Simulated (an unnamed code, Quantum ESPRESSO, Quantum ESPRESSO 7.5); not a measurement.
# 1T-IrSeTe, 1 layer: response to a perpendicular field

How does 1T-IrSeTe, 1 layer respond to a gate-like field without added charge?

Calculated with Quantum ESPRESSO 7.5; plane-wave DFT, LDA, GBRV ultrasoft pseudopotentials (geometry and cross-check by the unnamed code with PAW datasets; geometry under PBE).

### Step 1. The starting structure

The cell holds 3 atoms: 1 Te, 1 Ir and 1 Se. Its edges and angles: a = 3.685 Å, b = 3.685 Å, c = 19.903 Å, α = 90.0°, β = 90.0°, γ = 120.0°. It derives from IrSeTe. Vacuum lies along c.

Structure file:

```cif
data_structure
_symmetry_space_group_name_H-M 'P 1'
_symmetry_Int_Tables_number 1
_cell_length_a 3.6853
_cell_length_b 3.6853
_cell_length_c 19.9028
_cell_angle_alpha 90.000
_cell_angle_beta 90.000
_cell_angle_gamma 120.000
_cell_volume 234.10
loop_
_atom_site_label
_atom_site_type_symbol
_atom_site_fract_x
_atom_site_fract_y
_atom_site_fract_z
_atom_site_occupancy
Te1 Te 0.66667 0.33333 0.42707 1
Ir2 Ir 0.00000 0.00000 0.50804 1
Se3 Se 0.33333 0.66667 0.57293 1
```

This sheet is a model structure: its symmetry is held, and its stability is not tested here.

### Step 2. Relaxation with the unnamed code

A relaxation in the unnamed code fixes the structure of this slab for the runs on it.

Input file input.yaml:

```yaml
crystal:
  lattice:
    - [3.685307, 0.0, 0.0]
    - [-1.8426535, 3.1915694827, 0.0]
    - [0.0, 0.0, 19.9028290188]
  atoms:
    - { symbol: Te, position: [0.6666666667, 0.3333333333, 0.4270749647] }
    - { symbol: Ir, position: [0.0, 0.0, 0.5080350314] }
    - { symbol: Se, position: [0.3333333333, 0.6666666667, 0.5729250353] }
kpoints:
  mp_grid: { grid: [12, 12, 1] }
hamiltonian:
  xc: pbe
scf:
  occupations: { method: fermi_dirac, width: 0.05 }
  convergence: { dr2_threshold: 1.0e-08 }
efield:
  axis: 3
  dipole_correction: true
  ramp_position: 0.97
  ramp_width: 0.04
relax:
  f_tol: 0.01
  cell: { fix: [c, alpha, beta] }
output:
  write_potential: true
  write_density: true
  volumetric_format: npy
```

On the command line:

```sh
$ dft run input.yaml --threads 4 --pin off --max-ram 8192MiB --backend cpu --events-out ev --progress --plain --runs-dir out
```

Numbers of over 12 decimals in the logs are rounded to 6 here.

The program printed:

```text
Warning: relax.cell: scf.convergence.dr2_threshold = 1e-8 eV is looser than the 3e-10 eV advised for a relaxation that steers and ends on the stress (1e-10 eV for each atom of the cell: 3). What an SCF threshold leaves in a stress goes as its square root, and in the free energy as the threshold itself, and one threshold admits the most on a small cell: [figures from the program's tests cut] Set scf.convergence.dr2_threshold to 3e-10 eV or tighter. The threshold is an SCF's pass mark: one that does not reach it within its budget of iterations ends unconverged, or closes short of it on a stop that the run arms, and scf.convergence.dr2_threshold's page says what that costs each kind of run
Engine: dft, aarch64-unknown-linux-gnu
Pseudopotentials: kind: paw
Pseudopotential: Te, paw, valence charge 16, recommended cutoff 420 eV (normal), Te.paw
Pseudopotential: Ir, paw, valence charge 17, recommended cutoff 420 eV (normal), Ir.paw
Pseudopotential: Se, paw, valence charge 16, recommended cutoff 420 eV (normal), Se.paw
Functional definition: PBE
  parameter kappa = 0.804
  parameter beta = 0.066725
  exchange = pbe_x(kappa = kappa, mu = beta*pi^2/3)
  correlation = pbe_c(beta = beta)
Crystal: 3 atoms, lattice volume = 234.095 Å³
Basis set: ecut = 420 eV, 4591 PW (Γ), exchange–correlation on 50×50×270 points (8 copies of the dense FFT grid, shifted against one another)
Bands: 30, of which v1, the nominal top of the filled ones, is band 25 counted from 1 (24 counted from 0)
Symmetry: 6 space group operations
Space group: P3m1 (ITA 156), of the structure as read, at distance tolerance 6.2e-5 Å
k-points: 19 of 144 (time reversal used)
Non-local potential: Te, projectors of the file, l = 0: 2, l = 1: 2, l = 2: 2, l = 3: 2
Non-local potential: Ir, projectors of the file, l = 0: 3, l = 1: 2, l = 2: 2, l = 3: 1
Non-local potential: Se, projectors of the file, l = 0: 2, l = 1: 2, l = 2: 3, l = 3: 1
PAW form: soft (Blöchl's): semilocal exchange-correlation on the pseudo side does not see the compensation charge
PAW one-centre angular grid: Te, 590 points (default); XC on 64 Gauss nodes
PAW one-centre angular grid: Ir, 590 points (default); XC on 64 Gauss nodes
PAW one-centre angular grid: Se, 590 points (default); XC on 64 Gauss nodes
Initial density: superposition of atomic densities (neutral atoms: chi_scale 0, normalization atom), corrected by the library's trained network
Initial wavefunctions: pseudopotential atomic-orbital guess
Functional: x = pbe(κ = 0.804, μ = 0.219515), c = pbe(β = 0.066725)
SCF iter   1: F=—  HF=-24384.775783 eV  |F-HF|=—  |Δ(HF+E_count)|=         —  Δρ=3.82e-3  dr2=4.35e-2  ethr=1.77e-3  p=-0.043 e·Å  D=-3.35e-2 V/Å  ΔV_dip=0.67 eV  dr2_dipole=2.45e-3  V_vac-E_F(+/−)=5.10/4.43 eV  ⟨swp⟩=8.8  Hψ=2868  notcnv=0
efield: sawtooth ramp at fractional position 0.9700 (set: `efield.ramp_position`, or a place that a band, a saddle search or an elastic batch's reference lends), width 0.0400; the density the first Hamiltonian is built on has a dipole p = -0.043 e·Å; the dipole correction subtracts the counter field D = -3.35e-2 V/Å, which shifts the + side's vacuum level by +0.67 eV against the − side's; the planar-averaged density in the ramp window peaks in size at 6.7e-6 e/Å³
preconditioner: auto → LDOS  [metal: Δε(μ)=0.073 eV  Ē_g=8.671 eV  σ=0.050 eV  W_gap=0.32  n_scr=42 (ndim 8)  ℏωp=11.1 eV  f_vac=0.678  D(μ)=2.59/eV (n_scr^D=8)  β→1.0]
SCF iter   2: F=—  HF=-24384.769096 eV  |F-HF|=—  |Δ(HF+E_count)|=   6.69e-3  Δρ=1.45e-3  dr2=1.22e-2  ethr=8.89e-5  p=-0.015 e·Å  D=-1.14e-2 V/Å  ΔV_dip=0.23 eV  dr2_dipole=1.95e-4  V_vac-E_F(+/−)=5.03/4.81 eV  ⟨swp⟩=3.8  Hψ=1300  notcnv=0  defer=16
SCF iter   3: F=—  HF=-24384.767661 eV  |F-HF|=—  |Δ(HF+E_count)|=   1.44e-3  Δρ=9.80e-4  dr2=3.04e-3  ethr=2.49e-5  p=-0.018 e·Å  D=-1.39e-2 V/Å  ΔV_dip=0.28 eV  dr2_dipole=1.41e-5  V_vac-E_F(+/−)=5.00/4.72 eV  ⟨swp⟩=2.2  Hψ=940  notcnv=0  defer=16
SCF iter   4: F=—  HF=-24384.767069 eV  |F-HF|=—  |Δ(HF+E_count)|=   5.92e-4  Δρ=3.99e-4  dr2=4.13e-4  ethr=6.20e-6  p=-0.017 e·Å  D=-1.31e-2 V/Å  ΔV_dip=0.26 eV  dr2_dipole=4.34e-6  V_vac-E_F(+/−)=4.98/4.72 eV  ⟨swp⟩=2.0  Hψ=902  notcnv=0  defer=16
SCF iter   5: F=—  HF=-24384.767003 eV  |F-HF|=—  |Δ(HF+E_count)|=   6.61e-5  Δρ=1.09e-4  dr2=3.23e-5  ethr=8.43e-7  p=-0.016 e·Å  D=-1.21e-2 V/Å  ΔV_dip=0.24 eV  dr2_dipole=8.94e-7  V_vac-E_F(+/−)=4.98/4.73 eV  ⟨swp⟩=2.5  Hψ=901  notcnv=0  defer=16
SCF iter   6: F=—  HF=-24384.767017 eV  |F-HF|=—  |Δ(HF+E_count)|=   1.43e-5  Δρ=2.32e-5  dr2=1.43e-6  ethr=6.60e-8  p=-0.015 e·Å  D=-1.17e-2 V/Å  ΔV_dip=0.23 eV  dr2_dipole=1.27e-9  V_vac-E_F(+/−)=4.97/4.74 eV  ⟨swp⟩=2.0  Hψ=721  notcnv=0  defer=16
SCF iter   7: F=—  HF=-24384.767082 eV  |F-HF|=—  |Δ(HF+E_count)|=   6.50e-5  Δρ=3.57e-6  dr2=4.43e-8  ethr=2.92e-9  p=-0.015 e·Å  D=-1.17e-2 V/Å  ΔV_dip=0.23 eV  dr2_dipole=8.94e-11  V_vac-E_F(+/−)=4.97/4.74 eV  ⟨swp⟩=2.1  Hψ=770  notcnv=0  defer=16
SCF iter   8: F=-24384.767082 eV  HF=-24384.767082 eV  |F-HF|=9.13e-9  |Δ(HF+E_count)|=   2.34e-8  Δρ=1.11e-6  dr2=6.94e-9  ethr=2.04e-11  p=-0.015 e·Å  D=-1.17e-2 V/Å  ΔV_dip=0.23 eV  dr2_dipole=9.88e-10  V_vac-E_F(+/−)=4.97/4.74 eV  ⟨swp⟩=10.1  Hψ=3760  notcnv=0
SCF 1 converged in 8 iterations: F = -24384.767082 eV  dr2 = 6.94e-9
  greatest PAW one-centre occupation: 1.000 electrons in one spin orbital (limit 2), on the Ir atom at site 1 (counted from 0), in its partial waves of l = 0
relax step   1: F+E_penalty+E_count = -24384.76708193 eV  Δ(F+E_penalty+E_count) = +0.000e0 eV  max|allowed force component| = 3.992e-1 eV/Å  Δτ_max = 0.0000 Å  P = +0.699 GPa  Ω = 234.095 Å³  fix = [c, alpha, beta]  reactions: c +0.146 GPa  (8 SCF iters, accepted)
Crystal: 3 atoms, lattice volume = 245.824 Å³
Basis set: ecut = 420 eV, 4831 PW (Γ), exchange–correlation on 50×50×270 points (8 copies of the dense FFT grid, shifted against one another)
Initial density: handed on by an earlier stage of this run
Initial wavefunctions: those handed on with the density
iter 1 solved again at ethr=4.82e-5 eV; its pass at ethr=3.10e-3 eV (dr2=2.36e-2 eV) is discarded
SCF iter   1: F=—  HF=-24384.800839 eV  |F-HF|=—  |Δ(HF+E_count)|=         —  Δρ=4.01e-3  dr2=2.33e-2  ethr=4.82e-5  p=-0.016 e·Å  D=-1.17e-2 V/Å  ΔV_dip=0.23 eV  dr2_dipole=1.82e-4  V_vac-E_F(+/−)=4.95/4.71 eV  ⟨swp⟩=2.0  Hψ=3261  notcnv=0
[...]
relax step   5: F+E_penalty+E_count = -24384.81106135 eV  Δ(F+E_penalty+E_count) = -8.202e-4 eV  max|allowed force component| = 4.082e-3 eV/Å  Δτ_max = 0.0097 Å  P = +0.009 GPa  Ω = 249.472 Å³  energy of the carried Pulay correction = -9.119e-4 eV  fix = [c, alpha, beta]  reactions: c +0.007 GPa  (7 SCF iters, accepted)
Basis set: ecut = 420 eV, 4879 PW (Γ), exchange–correlation on 54×54×270 points (8 copies of the dense FFT grid, shifted against one another)
Initial wavefunctions: pseudopotential atomic-orbital guess (no wavefunctions were taken with the density)
iter 1 solved again at ethr=1.13e-6 eV; its pass at ethr=3.10e-3 eV (dr2=5.51e-4 eV) is discarded
SCF iter   1: F=—  HF=-24384.801395 eV  |F-HF|=—  |Δ(HF+E_count)|=         —  Δρ=3.64e-4  dr2=1.04e-5  ethr=1.13e-6  p=-0.013 e·Å  D=-9.52e-3 V/Å  ΔV_dip=0.19 eV  dr2_dipole=3.89e-8  V_vac-E_F(+/−)=5.01/4.82 eV  ⟨swp⟩=3.5  Hψ=4211  notcnv=0
efield: sawtooth ramp at fractional position 0.9700 (set: `efield.ramp_position`, or a place that a band, a saddle search or an elastic batch's reference lends), width 0.0400; the density the first Hamiltonian is built on has a dipole p = -0.013 e·Å; the dipole correction subtracts the counter field D = -9.52e-3 V/Å, which shifts the + side's vacuum level by +0.19 eV against the − side's; the planar-averaged density in the ramp window peaks in size at 9.9e-6 e/Å³
preconditioner: auto → LDOS  [metal: Δε(μ)=0.117 eV  Ē_g=8.510 eV  σ=0.050 eV  W_gap=0.43  n_scr=42 (ndim 8)  ℏωp=10.8 eV  f_vac=0.686  D(μ)=3.31/eV (n_scr^D=8)  β→1.0]
SCF iter   2: F=—  HF=-24384.811774 eV  |F-HF|=—  |Δ(HF+E_count)|=   1.04e-2  Δρ=1.57e-5  dr2=2.46e-6  ethr=2.11e-8  p=-0.013 e·Å  D=-9.48e-3 V/Å  ΔV_dip=0.19 eV  dr2_dipole=1.33e-10  V_vac-E_F(+/−)=5.02/4.83 eV  ⟨swp⟩=4.1  Hψ=1666  notcnv=0  defer=4
SCF iter   3: F=—  HF=-24384.811814 eV  |F-HF|=—  |Δ(HF+E_count)|=   3.97e-5  Δρ=8.28e-6  dr2=2.85e-7  ethr=5.02e-9  p=-0.013 e·Å  D=-9.55e-3 V/Å  ΔV_dip=0.19 eV  dr2_dipole=2.49e-8  V_vac-E_F(+/−)=5.02/4.83 eV  ⟨swp⟩=3.0  Hψ=1072  notcnv=0  defer=4
SCF iter   4: F=—  HF=-24384.811831 eV  |F-HF|=—  |Δ(HF+E_count)|=   1.72e-5  Δρ=3.24e-6  dr2=4.77e-8  ethr=5.83e-10  p=-0.013 e·Å  D=-9.54e-3 V/Å  ΔV_dip=0.19 eV  dr2_dipole=3.52e-9  V_vac-E_F(+/−)=5.01/4.82 eV  ⟨swp⟩=2.3  Hψ=975  notcnv=0  defer=4
iter 5 met the thresholds in force, and the SCF goes on: an eigenvalue changes by 5.43 meV, over its tolerance of 3.16 meV (output.eigenvalues, Limitations)
SCF iter   5: F=-24384.811831 eV  HF=-24384.811831 eV  |F-HF|=2.95e-7  |Δ(HF+E_count)|=   1.19e-8  Δρ=8.83e-7  dr2=4.03e-9  ethr=2.04e-11  p=-0.013 e·Å  D=-9.52e-3 V/Å  ΔV_dip=0.19 eV  dr2_dipole=1.23e-9  V_vac-E_F(+/−)=5.01/4.82 eV  ⟨swp⟩=14.6  Hψ=4365  notcnv=0
SCF iter   6: F=-24384.811831 eV  HF=-24384.811831 eV  |F-HF|=3.83e-8  |Δ(HF+E_count)|=   2.61e-7  Δρ=3.16e-7  dr2=4.85e-10  ethr=8.22e-12  p=-0.013 e·Å  D=-9.52e-3 V/Å  ΔV_dip=0.19 eV  dr2_dipole=8.02e-11  V_vac-E_F(+/−)=5.01/4.82 eV  ⟨swp⟩=8.2  Hψ=3671  notcnv=0
SCF 6 converged in 6 iterations: F = -24384.811831 eV  dr2 = 4.85e-10
relax step   6: F+E_penalty+E_count = -24384.81183115 eV  Δ(F+E_penalty+E_count) = -7.698e-4 eV  max|allowed force component| = 3.965e-3 eV/Å  Δτ_max = 0.0000 Å  P = +0.007 GPa  Ω = 249.472 Å³  fix = [c, alpha, beta]  reactions: c +0.005 GPa  stress off target by 7.48e-3 GPa on what of the cell is left free  SCF on the basis re-selected at this cell (its energy is not comparable with the rows above)  (6 SCF iters)
basis re-selected at this cell: Δ(F+E_penalty+E_count) = -7.698e-4 eV, ΔP = -0.002 GPa vs the last step (what re-selecting the basis moved, of the pressure what is left beyond the Pulay correction that the steps carried, after the strain that the cell walked since its last selection, with what the two solves' SCF thresholds leave and, on support functions, any second-order correction that the steps lacked; it is no measure of the basis error at this ecutwfc). The dense FFT grid was sized anew with the basis: this SCF ran on 27×27×135 points, the steps before it on 25×25×135, so part of this shift can come from that change (see relax.cell in the input reference). [rest of the remark cut]
WARN: The input density's exchange-correlation potential varies sharply where the density is thin. Do not read a vacuum level from v_tot or v_xc, or from such a field of the output density. On a cell that repeats whose density bears no net charge and no dipole along the vacuum's axis use v_es (v_loc + v_h of the components); under efield.dipole_correction with no amplitude use v_es + v_field, which holds any external [...]
SCF converged after 6 iterations
an eigenvalue changed by more than its tolerance at an iteration that met the thresholds in force, so the SCF went on 1 time: the last check found none over its tolerance
Free energy (F): -24384.811831 eV
Harris-Foulkes:  -24384.811831 eV  (|F-HF|=3.83e-8)
Internal energy: -24384.785735 eV  (E = F + TS)
E sigma→0 (E₀):  -24384.798783 eV
Entropy (-TS):   -0.026096 eV (-8.699 meV/atom)
Fermi energy:    -0.121119 eV
Dipole field:    D = -0.009505 V/Å  (p = -0.013104 e·Å, saw-weighted, corrected)
Work function:   Φ+ = 5.0134 eV   Φ− = 4.8242 eV
Levels:          The Fermi level and band energies are counted from a zero that moves with the ramp; work functions are not
--- Per-component energies (eV) ---
  E_band       = -1428.315780
  E_kinetic    = 922.114034
  E_local      = -40872.509123  (includes V_loc(G=0)·N_el)
  E_nonlocal   = -830.829649
  E_hartree    = 20124.976264
  E_xc         = -495.351351
  E_vxc        = -500.887255  (∫ρ·V_xc dr)
  E_paw        = -15799.077152  (= ΣΔE_a)
  E_vpaw       = -396.272725  (= ΣTr[D̂ρ^β])
  E_aug_tail   = -0.000715  (compensation charges beyond the density's cutoff)
  E_efield     = 0.000062  (sawtooth field / dipole correction)
  E_vefield    = 0.118809  (∫n·V_field dr)
  E_ewald      = 12565.891895
  E_smearing   = -0.026096  (= −TS)
  E_closure    = -0.000000  (closes the sum)
  Σ components = -24384.811831   (vs F -24384.811831, Δ=0.00e0)
--- Forces (eV/Å), atoms counted from 1 ---
  atom   1  Te     0.00000000    -0.00000000    -0.00396668
  atom   2  Ir    -0.00000000    -0.00000000     0.00277817
  atom   3  Se    -0.00000000     0.00000000     0.00118282
  max |Σ_I F_I| component: 5.69e-6 eV/Å
--- Stress (GPa, compression-positive) ---
        0.007481      -0.000000      -0.000000
       -0.000000       0.007481       0.000000
       -0.000000       0.000000       0.004770
  P = ⅓ Tr σ = 0.0066 GPa (0.066 kbar)
--- Band table (eV; the first three rows and the last of 19) ---
  k-point 0: bands = [... 21 lower, -1.6409, -0.4859, -0.0496, -0.0496, 3.1718, 3.1718, 3.6717, 4.4997, ... 1 higher]
  k-point 1: bands = [... 21 lower, -1.6307, -0.7621, -0.0132, 0.0964, 2.5649, 3.0205, 3.9277, 4.6120, ... 1 higher]
  k-point 2: bands = [... 21 lower, -1.7819, -0.8298, -0.0178, 0.1565, 1.7014, 2.7531, 4.3780, 4.8831, ... 1 higher]
  k-point 18: bands = [... 21 lower, -2.9902, -1.7403, -0.9316, -0.4547, 1.1340, 2.4099, 5.0207, 6.8553, ... 1 higher]
--- Relaxed structure (5 steps of the walk, 5 accepted, 1 SCFs on fresh bases) ---
  F+E_penalty+E_count = -24384.81183115 eV   max|allowed force component| = 3.965e-3 eV/Å   (the final SCF, on the basis selected at the relaxed cell)
  cell:  # Å, volume = 249.4721 Å³
    - [3.804418, 8.8160097830515e-18, 0]
    - [-1.902209, 3.294723, 0]
    - [0, 0, 19.9028290188]
  atoms:
    - { symbol: Te, position: [0.666667, 0.333333, 0.430841] }
    - { symbol: Ir, position: [-3.103926320372197e-19, 0, 0.508812] }
    - { symbol: Se, position: [0.333333, 0.666667, 0.568383] }
```

It took 20 s on 4 threads of Arm Neoverse V1, shared host; peak memory 0.63 GiB.

The steps of the relaxation:

```
step  energy less that of the first step (eV)  largest force component (eV/Å)  pressure (GPa)  volume (Å³)
   1                                   0.0000                          0.3992            0.70       234.10
   2                                  -0.0308                          0.3743           -0.42       245.82
   3                                  -0.0413                          0.1840            0.18       247.42
   4                                  -0.0432                          0.1021            0.09       248.05
   5                                  -0.0440                          0.0041            0.01       249.47
  6*                                  -0.0447                          0.0040            0.01       249.47
```

Relaxation steps marked * repeat the geometry before them on a plane-wave basis chosen anew for their cell, so energy and pressure can jump there.

```csv
cell as run,before,after,change
a (Å),3.685,3.804,+3.2 %
b (Å),3.685,3.804,+3.2 %
```

The atoms that moved most (Å, along periodic axes as changes of fractional coordinates times the final cell, across vacuum about the mean position):

```csv
atom,dx,dy,dz,length
Se3,0.000,0.000,-0.090,0.090
Te1,0.000,0.000,0.075,0.075
Ir2,0.000,0.000,0.015,0.015
```

The relaxed structure:

```
Te Ir Se
1.0
     3.80442    0.00000    0.00000
    -1.90221    3.29472    0.00000
     0.00000    0.00000   19.90283
Te Ir Se
1 1 1
Direct
  0.66667 0.33333 0.43084
  0.00000 0.00000 0.50881
  0.33333 0.66667 0.56838
```

Numbers from this step:

| Item | Value |
| --- | --- |
| free energy | -24384.8118 eV |
| energy at zero smearing | -24384.7988 eV |
| smearing term TS | 0.02610 eV |
| Fermi energy | -0.1211 eV |
| symmetry operations | 6 |
| work function of the upper face | 5.013 eV |
| work function of the lower face | 4.824 eV |
| dipole along the normal | -0.01310 e·Å |

(Continued in part 2 of 6.)

[Logs are printed without paths, hosts, clocks, repeated set-up lines and the standing remarks that a program may print on its own settings, such as how far it seeks lower states.]

[Hosts, paths, dates, database ids (printed as entryN), source tags and the programs' standing remarks are cut or masked in the printed files.]

[Maps of the electrostatic potential energy from the unnamed code leave out the sawtooth potential of an applied field or a dipole correction, so their vacuum need not be flat; planar profiles and work functions include it.]
